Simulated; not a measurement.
# Ti2COF MXene monolayer: dipole of the cell against applied field, fitted and tested on a withheld row

System: Ti2COF MXene monolayer, 1 F, 2 Ti, 1 C and 1 O in the cell. Cell as run: a = 3.007, b = 3.007, c = 22.669 Å, angles 90.0, 90.0, 120.0°, 5 atoms. From the study “Ti2COF MXene monolayer in a perpendicular field”.

Method: plane-wave DFT, PBE-D3(BJ), built-in PAW; response to a field along the normal, atoms held. The program's warnings: xc potential rough in thin density. There is no gap over 0.03 eV, with or without the field. The first relaxation ran with spin and lost its moment, and the later runs have none; other magnetic states were not tried.

Computed values, one withheld:

| applied field (V/Å) | dipole of the cell (e·Å) |
| --- | --- |
| -0.25 | -0.1242 |
| -0.03 | -0.0735 |
| 0 | -0.0666 |
| 0.03 | -0.0597 |
| 0.15 | ? |
| 0.25 | -0.0091 |

**Question.** Fit the rows given and predict the dipole of the cell at applied field = 0.15 V/Å.

**Law.** In a weak field the induced dipole is proportional to the field, so the points should lie on a straight line whose intercept is the permanent dipole. In symbols, p = c0 + c1 F, with dipole of the cell in e·Å.

**Fit.** Least squares on 5 rows: the means are 0 for F and -0.06662 for the value; the sums about the means are Sxx = 0.1268 and Sxy = 0.029189. So c1 = Sxy/Sxx = 0.230197 and c0 = -0.06662 − c1 × 0 = -0.06662.

| applied field (V/Å) | computed | fit | computed − fit |
| --- | --- | --- | --- |
| -0.25 | -0.1242 | -0.12417 | -0.00003 |
| -0.03 | -0.0735 | -0.07353 | 0.00003 |
| 0 | -0.0666 | -0.06662 | 0.00002 |
| 0.03 | -0.0597 | -0.05971 | 0.00001 |
| 0.25 | -0.0091 | -0.00907 | -0.00003 |

The slope, 0.23 e Å²/V, is the response of the cell; times 14.40 eV Å it is a polarisability volume α of 3.31 Å³. Over the cell's area of 7.829 Å², 4πα/A = 5.32 Å, which in a slab model is d (1 − 1/ε).

**Prediction.** At applied field = 0.15 V/Å the law predicts -0.03209 e·Å. The computed value is -0.0321 e·Å, within one unit of its last digit of the prediction. The row lies between fitted rows, so this is an interpolation. The miss is of the size of the rounding of the printed values.

Measured cost of this study's runs, whether or not they are used above (PBE-D3(BJ), Ti2COF, 5 atoms, k-mesh 18×18×1, cutoff 420 eV), all on 4 threads of Intel Xeon Platinum 8488C (Sapphire Rapids), shared host:

| run | runs | wall time |
| --- | --- | --- |
| SCF, bands and DOS | 2 | 14 to 15 s each |
| SCF and bands | 4 | 6 to 6.7 s each |

[Hosts, paths, dates, database ids (printed as entryN), source tags and the programs' standing remarks are cut or masked in the printed files.]

[Maps of the electrostatic potential energy from the program leave out the sawtooth potential of an applied field or a dipole correction, so their vacuum need not be flat; planar profiles and work functions include it.]
